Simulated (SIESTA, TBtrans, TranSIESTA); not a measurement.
# 1,2-ethanedithiolate between two Ni chains: electron transport, part 3 of 5

How much does the conductance of 1,2-ethanedithiolate between two Ni chains change when one lead's moments are turned? The current runs along the third cell vector; the first and last atoms are layers of the leads.

SIESTA 5.4.2, TranSIESTA 5.4.2 and TBtrans 5.4.2; LDA, numerical atomic orbitals (SZP), PseudoDojo norm-conserving files converted to PSML; Green functions with half-infinite leads (the session's first sound run).

So far. Step 2 (Bulk run of the lead): SIESTA lists orbital radii in bohr. The longest on the lead's atoms, 6.13 bohr, is 3.24 Å, so two such orbitals overlap up to 6.49 Å; the nearest atoms of layers two apart are 10.80 Å apart. The projectors of the pseudopotentials let the Hamiltonian reach a little farther than the overlap. Step 3 (Self-consistent junction, 0 V, case parallel): The open region is not held to a fixed charge; it ends 0.059 electron over neutrality, which can shift levels.

## 4. Transmission at zero bias, case parallel

This step: LDA, numerical atomic orbitals (SZP), PseudoDojo norm-conserving files converted to PSML; open system by non-equilibrium Green functions (TBtrans 5.4.2).

T(E) comes from the Green function of the saved Hamiltonian with both leads attached, energy by energy.

TBT.fdf reads:

```
TS.Voltage 0 eV
%block TBT.k
  1 0 0 0.0
  0 1 0 0.0
  0 0 1 0.0
%endblock TBT.k
%block TBT.Contour.line
  from -2.0125 eV to 2.0125 eV
  delta 0.025 eV
  method mid-rule
%endblock TBT.Contour.line
TBT.T.Bulk true
TBT.DOS.Gf true
TBT.T.Eig 3
TBT.Elecs.Eta 0.0001 eV
TBT.DOS.A true
TBT.Current.Orb true
%include DEV.fdf
```

Run with:

```
> OMP_NUM_THREADS=1 mpirun -n 4 tbtrans TBT.fdf > parallel.tbt0.out
```

The log of the run:

```text
[set-up: chosen lines alone; mixer, timer, moment and ruler lines and repeats of a warning are left out throughout]
                           *  WELCOME TO TBtrans  *
reinit: Reading from file TBT.fdf
reinit: System Label: DEV
tbt: Number of transport k-points = 1
tbt: Electronic temperature (reference)             =  300.0000 K
tbt: No applied bias
tbt:           >> Electrodes <<
tbt: >> Left
tbt:   Chemical shift                               =    0.000000 eV
tbt:   Electronic temperature                       =  300.000000 K
tbt:   Electrode self-energy imaginary Eta          =  0.1000E-03 eV
tbt: >> Right
tbt:   Chemical shift                               =    0.000000 eV
tbt:   Electronic temperature                       =  300.000000 K
tbt:   Electrode self-energy imaginary Eta          =  0.1000E-03 eV
ts:              >> TBtrans contour <<
 Left principal cell is perfect!
 Right principal cell is perfect!
Region (12): [A]-device
  [ 5 -- 16 ]
  [ 1 -- 4 ]
  [ 5 -- 6 ]
  [ 17 -- 20 ]
  [ 15 -- 16 ]
Region (4): [TRI] device region
tbt: [memory] sum of electrode and sparse: 726.539 kB
tbt: Estimated file size of DEV.TBT_UP.nc: 4.590 MB
[...]
Currents (ensure entire Fermi function window):
Left -> Right, V [V] / I [A]:  0.00000     V /  0.00000     A
Left -> Right, V [V] / P [W]:  0.00000     V /  0.00000     W
[...]
tbt: Estimated file size of DEV.TBT_DN.nc: 4.590 MB
[...]
Currents (ensure entire Fermi function window):
Left -> Right, V [V] / I [A]:  0.00000     V /  0.00000     A
Left -> Right, V [V] / P [W]:  0.00000     V /  0.00000     W
```

Elapsed: 2.1 s, on 4 MPI ranks of Arm Neoverse V2, shared host; peak memory 0.22 GiB.

This step gave:

* transmission of spin up: 0.002132
* transmission of spin down: 0.2625
* open channels, spin up: 0.9998
* open channels, spin down: 5.987
* conductance: 0.1382 G₀
* thermopower: -14.82 μV/K

Each spin. The transmission by energy, zero at the Fermi level:

```csv
energy (eV),up,down
-2.000,0.292,0.00487
-1.900,0.238,0.0229
-1.800,0.163,0.0431
-1.700,0.123,0.0799
-1.600,0.295,1.04
-1.500,0.361,0.602
-1.400,0.456,0.277
-1.300,0.522,0.172
-1.250,1.01,0.150
-1.200,0.700,0.137
-1.100,0.799,0.168
-1.000,0.872,0.169
-0.900,0.810,0.170
-0.800,0.677,0.173
-0.700,0.575,0.180
-0.675,0.695,0.182
-0.600,0.00891,0.189
-0.500,0.00414,0.203
-0.400,0.00445,0.227
-0.300,0.00377,0.341
-0.275,0.00359,0.549
-0.200,0.00310,0.271
-0.100,0.00256,0.243
0.000,0.00213,0.262
0.100,0.00179,0.364
0.200,0.00151,0.217
0.300,0.00127,0.184
0.400,0.00108,0.160
0.500,9.2e-4,0.139
0.600,7.9e-4,0.105
0.700,6.7e-4,6.7e-4
0.800,5.7e-4,5.0e-4
0.900,4.9e-4,4.4e-4
1.000,4.1e-4,4.1e-4
1.100,5.5e-4,3.8e-4
1.200,0.00218,3.5e-4
1.300,0.00378,0.00232
1.400,0.00544,0.00504
1.500,0.00723,0.00721
1.600,0.00922,0.00915
1.700,0.0115,0.0110
1.800,0.0141,0.0130
1.900,0.0172,0.0152
2.000,0.0207,0.0176
```

Mulliken DOS an atom, spin up over height of the atomic layer and energy from the Fermi level.

log10 of the mean of each cell in states/eV. Values, 12 rows by 8 columns:
```
-0.3 -0.6 -1.3 -2.2 -2.2 -1.3 -0.6 -0.3
-0.4 -0.7 -1.4 -2.4 -2.4 -1.4 -0.7 -0.4
-0.6 -1.0 -1.5 -2.6 -2.6 -1.5 -1.0 -0.6
-0.9 -1.2 -1.6 -2.8 -2.8 -1.6 -1.2 -0.9
-0.9 -1.2 -1.5 -2.7 -2.7 -1.5 -1.2 -0.9
-0.9 -1.1 -1.4 -2.7 -2.7 -1.4 -1.1 -0.9
-0.8 -1.0 -1.2 -2.6 -2.6 -1.2 -1.0 -0.8
-0.4 -0.3 -0.2 -1.7 -1.7 -0.2 -0.3 -0.4
 0.1  0.1  0.0 -1.5 -1.5  0.0  0.1  0.1
 0.1  0.6 -0.1 -1.5 -1.5 -0.1  0.6  0.1
 0.8  0.5 -0.3 -1.7 -1.7 -0.3  0.5  0.8
 0.2  0.3 -0.4 -1.8 -1.8 -0.4  0.3  0.2
```
Columns: height of the atomic layer (Å) from 9.72 to 21.8 (not evenly spaced); rows upwards: energy from the Fermi level (eV) from -2 to 2.

Mulliken DOS an atom, spin down over height of the atomic layer and energy from the Fermi level.

Ten even steps from '_' (0.00 states/eV) to '@' (5.30 states/eV), each cell a mean:
```
________________
________________
________________
________________
________________
________________
________________
..____________..
--::________::--
::::________::::
####________####
@@@@________@@@@
++##________##++
..--________--..
..::________::..
::::________::::
::..________..::
::..________..::
::....____....::
**--::____::--**
________________
____..____..____
```
Columns: height of the atomic layer (Å) from 9.72 to 21.8 (not evenly spaced); rows upwards: energy from the Fermi level (eV) from -2 to 2.

Each spin. The open channels of the lead by energy, zero at the Fermi level:

| energy (eV) | up | down |
| --- | --- | --- |
| -2.000 | 4.00 | 1.000 |
| -1.900 | 4.00 | 1.000 |
| -1.800 | 4.00 | 1.000 |
| -1.700 | 4.00 | 1.000 |
| -1.600 | 5.99 | 4.95 |
| -1.500 | 5.99 | 3.00 |
| -1.400 | 5.99 | 3.00 |
| -1.300 | 4.00 | 3.00 |
| -1.200 | 4.00 | 3.00 |
| -1.100 | 4.00 | 4.00 |
| -1.000 | 4.00 | 4.00 |
| -0.900 | 4.00 | 4.00 |
| -0.800 | 3.99 | 4.00 |
| -0.700 | 3.00 | 4.00 |
| -0.600 | 1.000 | 4.00 |
| -0.500 | 1.000 | 4.00 |
| -0.400 | 1.000 | 4.00 |
| -0.300 | 1.000 | 4.00 |
| -0.200 | 1.000 | 5.99 |
| -0.100 | 1.000 | 5.99 |
| 0.000 | 1.000 | 5.99 |
| 0.100 | 1.000 | 4.00 |
| 0.200 | 1.000 | 4.00 |
| 0.300 | 1.000 | 4.00 |
| 0.400 | 1.000 | 4.00 |
| 0.500 | 1.000 | 4.00 |
| 0.600 | 1.000 | 3.99 |
| 0.700 | 1.000 | 1.000 |
| 0.800 | 1.000 | 1.000 |
| 0.900 | 1.000 | 1.000 |
| 1.000 | 1.000 | 1.000 |
| 1.100 | 3.00 | 1.000 |
| 1.200 | 3.00 | 1.000 |
| 1.300 | 3.00 | 3.00 |
| 1.400 | 3.00 | 3.00 |
| 1.500 | 3.00 | 3.00 |
| 1.600 | 3.00 | 3.00 |
| 1.700 | 3.00 | 3.00 |
| 1.800 | 3.00 | 3.00 |
| 1.900 | 3.00 | 3.00 |
| 2.000 | 3.00 | 3.00 |

The eigenchannel transmission by energy, zero at the Fermi level:

```
energy (eV)  channel 1 up  channel 2 up  channel 3 up  channel 1 down  channel 2 down  channel 3 down
     -2.000         0.238        0.0439        0.0106         0.00487         1.9e-12               0
     -1.800         0.121        0.0393       0.00319          0.0431         1.8e-11         1.5e-13
     -1.600         0.227        0.0491        0.0193           0.972          0.0628         0.00465
     -1.400         0.337        0.0736        0.0454           0.219          0.0494         0.00872
     -1.200         0.507         0.157        0.0352          0.0859          0.0373          0.0136
     -1.000         0.614         0.210        0.0474           0.115          0.0371          0.0170
     -0.800         0.553        0.0909        0.0334           0.118          0.0366          0.0185
     -0.600       0.00891        5.1e-7        1.4e-9           0.133          0.0369          0.0193
     -0.400       0.00445       3.3e-10       1.8e-11           0.170          0.0382          0.0189
     -0.200       0.00310       2.1e-11       2.1e-12           0.216          0.0299          0.0254
      0.000       0.00213       4.9e-12       6.1e-13           0.200          0.0357          0.0267
      0.200       0.00151       2.3e-12       3.2e-13           0.174          0.0253          0.0173
      0.400       0.00108       1.9e-12       2.8e-13           0.127          0.0209          0.0121
      0.600        7.9e-4       2.5e-12       3.9e-13          0.0870          0.0124         0.00509
      0.800        5.7e-4       6.5e-12       1.0e-12          5.0e-4         9.8e-10         5.6e-11
      1.000        4.1e-4       6.6e-11       1.1e-11          4.1e-4         1.5e-10         1.9e-11
      1.200       0.00158        4.2e-4        1.8e-4          3.5e-4         7.0e-10         1.3e-10
      1.400       0.00442        8.6e-4        1.6e-4         0.00370         0.00116          1.8e-4
      1.600       0.00774       0.00138        1.0e-4         0.00713         0.00189          1.4e-4
      1.800        0.0120       0.00202        6.3e-5          0.0104         0.00249          9.7e-5
      2.000        0.0178       0.00285        3.4e-5          0.0144         0.00314          6.3e-5
```

The conductance is 0.138 G0. The largest eigenchannels at the Fermi level pass 0.20, 0.036 and 0.027. The thermopower is negative, since T(E) rises through the Fermi level. By hand: With G0 = 2e²/h = 77.48 µS, G = 0.138 × 77.48 µS = 10.7 µS, a resistance of 93.4 kΩ. Mott's formula S = −(π²k²T/3e) d ln T/dE has the factor 7.33 µV/K × eV at 300 K; T(−0.05 eV) = 0.2486 and T(+0.05 eV) = 0.3116 give a slope of 2.26 per eV and S ≈ -16.6 µV/K, against -14.8 from the full integral. The shot noise follows from the channels: F = ΣT(1 − T)/ΣT = 0.223 / 0.265 = 0.84.

## 5. Self-consistent junction under bias, case parallel

This step: LDA, numerical atomic orbitals (SZP), PseudoDojo norm-conserving files converted to PSML; open system by non-equilibrium Green functions (TranSIESTA 5.4.2).

Moments parallel. The lower lead's level is set to +0.15 eV and the upper one's to -0.15 eV. The run starts from the density of the voltage before, since a large jump in bias often fails to converge.

DEV.fdf reads:

```
SystemLabel DEV
NumberOfAtoms 20
NumberOfSpecies 4
%block ChemicalSpeciesLabel
  1 28 Ni
  2 16 S
  3 1 H
  4 6 C
%endblock ChemicalSpeciesLabel
LatticeConstant 1.0 Ang
%block LatticeVectors
  9.405324 0.000000 0.000000
  0.000000 9.000000 0.000000
  0.000000 0.000000 31.551191
%endblock LatticeVectors
AtomicCoordinatesFormat Ang
%block AtomicCoordinatesAndAtomicSpecies
  4.702662 4.500000 1.080000 1
  4.702662 4.500000 3.240000 1
  4.702662 4.500000 5.400000 1
  4.702662 4.500000 7.560000 1
  4.702662 4.500000 9.720000 1
  4.702662 4.500000 11.880000 1
  5.471674 5.231332 13.841294 2
  5.662393 3.371725 15.340352 3
  3.250001 4.106421 15.441768 3
  5.397665 4.426185 15.471673 4
  4.007660 4.573823 16.079517 4
  6.155324 4.893590 16.109422 3
  3.742934 5.628283 16.210840 3
  3.933649 3.768673 17.709895 2
  4.702662 4.500000 19.671191 1
  4.702662 4.500000 21.831191 1
  4.702662 4.500000 23.991191 1
  4.702662 4.500000 26.151191 1
  4.702662 4.500000 28.311191 1
  4.702662 4.500000 30.471191 1
%endblock AtomicCoordinatesAndAtomicSpecies
%block DM.InitSpin
  1 1.00
  2 1.00
  3 1.00
  4 1.00
  5 1.00
  6 1.00
  15 1.00
  16 1.00
  17 1.00
  18 1.00
  19 1.00
  20 1.00
%endblock DM.InitSpin
XC.Functional LDA
XC.Authors PW92
PAO.BasisSize SZP
PAO.EnergyShift 0.01 Ry
PAO.SplitNorm 0.15
Mesh.Cutoff 300 Ry
ElectronicTemperature 300 K
Spin polarized
MaxSCFIterations 120
SCF.MustConverge true
SCF.DM.Tolerance 0.002
SCF.H.Tolerance 0.03 eV
TS.SCF.DM.Tolerance 0.0001
TS.SCF.H.Tolerance 3.675e-04 Ry
SCF.Mixer.Method Pulay
SCF.Mixer.Weight 0.05
SCF.Mixer.History 4
WriteMullikenPop 1
%block kgrid.MonkhorstPack
  1 0 0 0.0
  0 1 0 0.0
  0 0 5 0.0
%endblock kgrid.MonkhorstPack
%block TS.Elecs
  Left
  Right
%endblock TS.Elecs
%block TS.Elec.Left
  HS ELEC.TSHS
  DM-init bulk
  chemical-potential Left
  semi-inf-direction -A3
  electrode-position 1
  bulk true
  Eta 0.0001 eV
  Out-of-core true
  tbt.Out-of-core false
%endblock TS.Elec.Left
%block TS.Elec.Right
  HS ELEC.TSHS
  DM-init bulk
  chemical-potential Right
  semi-inf-direction +A3
  electrode-position end -1
  bulk true
  Eta 0.0001 eV
  Out-of-core true
  tbt.Out-of-core false
%endblock TS.Elec.Right
%block TS.ChemPots
  Left
  Right
%endblock TS.ChemPots
%block TS.ChemPot.Left
  mu V/2
  contour.eq
    begin
      C-Left
      T-Left
    end
%endblock TS.ChemPot.Left
%block TS.Contour.C-Left
  part circle
  from -130.0 eV + V/2 to -10 kT + V/2
  points 40
  method g-legendre
%endblock TS.Contour.C-Left
%block TS.Contour.T-Left
  part tail
  from prev to inf
  points 10
  method g-fermi
%endblock TS.Contour.T-Left
%block TS.ChemPot.Right
  mu -V/2
  contour.eq
    begin
      C-Right
      T-Right
    end
%endblock TS.ChemPot.Right
%block TS.Contour.C-Right
  part circle
  from -130.0 eV - V/2 to -10 kT - V/2
  points 40
  method g-legendre
%endblock TS.Contour.C-Right
%block TS.Contour.T-Right
  part tail
  from prev to inf
  points 10
  method g-fermi
%endblock TS.Contour.T-Right
TS.Elecs.Neglect.Principal true
TS.Contours.Eq.Pole 2.5 eV
%block TS.Contours.nEq
  neq
%endblock TS.Contours.nEq
%block TS.Contour.nEq.neq
  part line
  from -|V|/2 - 5 kT to |V|/2 + 5 kT
  delta 0.02 eV
  method mid-rule
%endblock TS.Contour.nEq.neq
SaveElectrostaticPotential true
DM.UseSaveDM true
SolutionMethod transiesta
TS.Voltage 0.3 eV
TS.SCF.dQ.Converge false
TS.Contours.nEq.Eta 0.005 eV
```

Run with:

```
> OMP_NUM_THREADS=1 mpirun -n 4 siesta DEV.fdf > parallel.scf0.3.out
```

The log of the run:

```text
[set-up: chosen lines alone; mixer, timer, moment and ruler lines and repeats of a warning are left out throughout]
                           *  WELCOME TO SIESTA  *
reinit: Reading from file DEV.fdf
reinit: System Label: DEV
Semicore shell(s) with  8 electrons included in the valence for Ni
# WARNING: This information might be incomplete!
siesta: System type = chain
initatomlists: Number of atoms, orbitals, and projectors:     20   208   288
redata: Spin configuration                          = collinear
redata: Mesh Cutoff                                 =   300.0000 Ry
redata: Max. number of SCF Iter                     =      120
Total number of electrons:   240.000000
siesta: k-grid: Number of k-points = 3
ts: Voltage                                         =    0.3000 Volts
ts: Electronic temperature                          =  300.000000 K
ts: Solution method                                 =    BTD
ts:           >> Electrodes <<
ts: >> Left
ts:   Semi-infinite direction for electrode         = negative wrt. E3
ts:   Chemical shift                                =    0.150000 eV
ts:   Electronic temperature                        =  300.000000 K
ts:   Bulk H, S in electrode region                 =    T
ts: >> Right
ts:   Semi-infinite direction for electrode         = positive wrt. E3
ts:   Chemical shift                                =   -0.150000 eV
ts:   Electronic temperature                        =  300.000000 K
ts:   Bulk H, S in electrode region                 =    T
ts:            >> Residual contour <<
ts:    Number of poles                              =   16
ts:    Number of poles                              =   16
ts:          >> Equilibrium contour <<
ts:         >> non-Equilibrium contour <<
 Left principal cell is perfect!
 Right principal cell is perfect!
Attempting to read DM, EDM from TSDE file... Succeeded...
                     *  WELCOME TO TRANSIESTA  *
InitMesh: MESH = 100 x 96 x 360 = 3456000
InitMesh: Mesh cutoff (required, used) =   300.000   312.431 Ry
[...]
transiesta: Charge distribution, target =    240.00000
Total charge                  [Q]  :    128.66645    111.39269    240.05914
Device                        [D]  :     50.82910     44.61119
Left                          [E1] :    38.49884     32.90499
Left                 / device [C1] :     0.28035      0.32716
Right                         [E2] :    38.49884     32.90499
Right                / device [C2] :     0.28034      0.32716
Other                         [O]  :      0.27897      0.31720
Excess charge                [dQ]  :  5.91433E-02
ts-q:         D        E1        C1        E2        C2         dQ    Qup-Qdn
ts-q:    95.470    71.404     0.631    71.404     0.580  0.843E-01  0.172E+02
[...]
iscf     Eharris(eV)        E_KS(eV)     FreeEng(eV)     dDmax    Ef(eV) dHmax(eV)
ts-scf:    1   -67138.941416   -67175.950252   -67175.950252  0.321940 -2.404823 20.374750
ts-q:    93.806    71.404     0.429    71.404     0.668 -0.169E+01  0.188E+02
ts-scf:    2   -66368.983029   -66960.263143   -66960.263143  0.928516 -2.404823 85.915953
[... further lines left out ...]
ts-scf:  118   -67123.081958   -67170.381055   -67170.381055  0.624467 -2.404823 30.435927
ts-q:    96.141    71.404     0.608    71.404     0.624  0.776E+00  0.166E+02
ts-scf:  119   -67089.141394   -67166.996712   -67166.996712  0.761764 -2.404823 29.864138
ts-q:    94.478    71.404     0.573    71.404     0.608 -0.937E+00  0.182E+02
ts-scf:  120   -67108.504652   -67168.093390   -67168.093390  0.759848 -2.404823 38.604316
SCF_NOT_CONV: SCF did not converge in maximum number of steps (required).
[...]
Stopping Program from Node:    0
```

The job ended after 65 s (4 MPI ranks; peak memory 1.2 GiB).

The run stopped without converging, so none of its numbers is a property of the system.

Under bias the cycle did not settle; smaller steps in voltage or gentler mixing are the usual cure. The sweep ends here.

(Continued in part 4 of 5.)

[Logs are printed without paths, hosts, clocks, repeated set-up lines and the standing remarks that a program may print on its own settings, such as how far it seeks lower states.]

[Hosts, paths, dates, database ids (printed as entryN), source tags and the programs' standing remarks are cut or masked in the printed files.]

[The hand estimate by Mott's formula is printed only where it lies within 25 % of the full integral.]
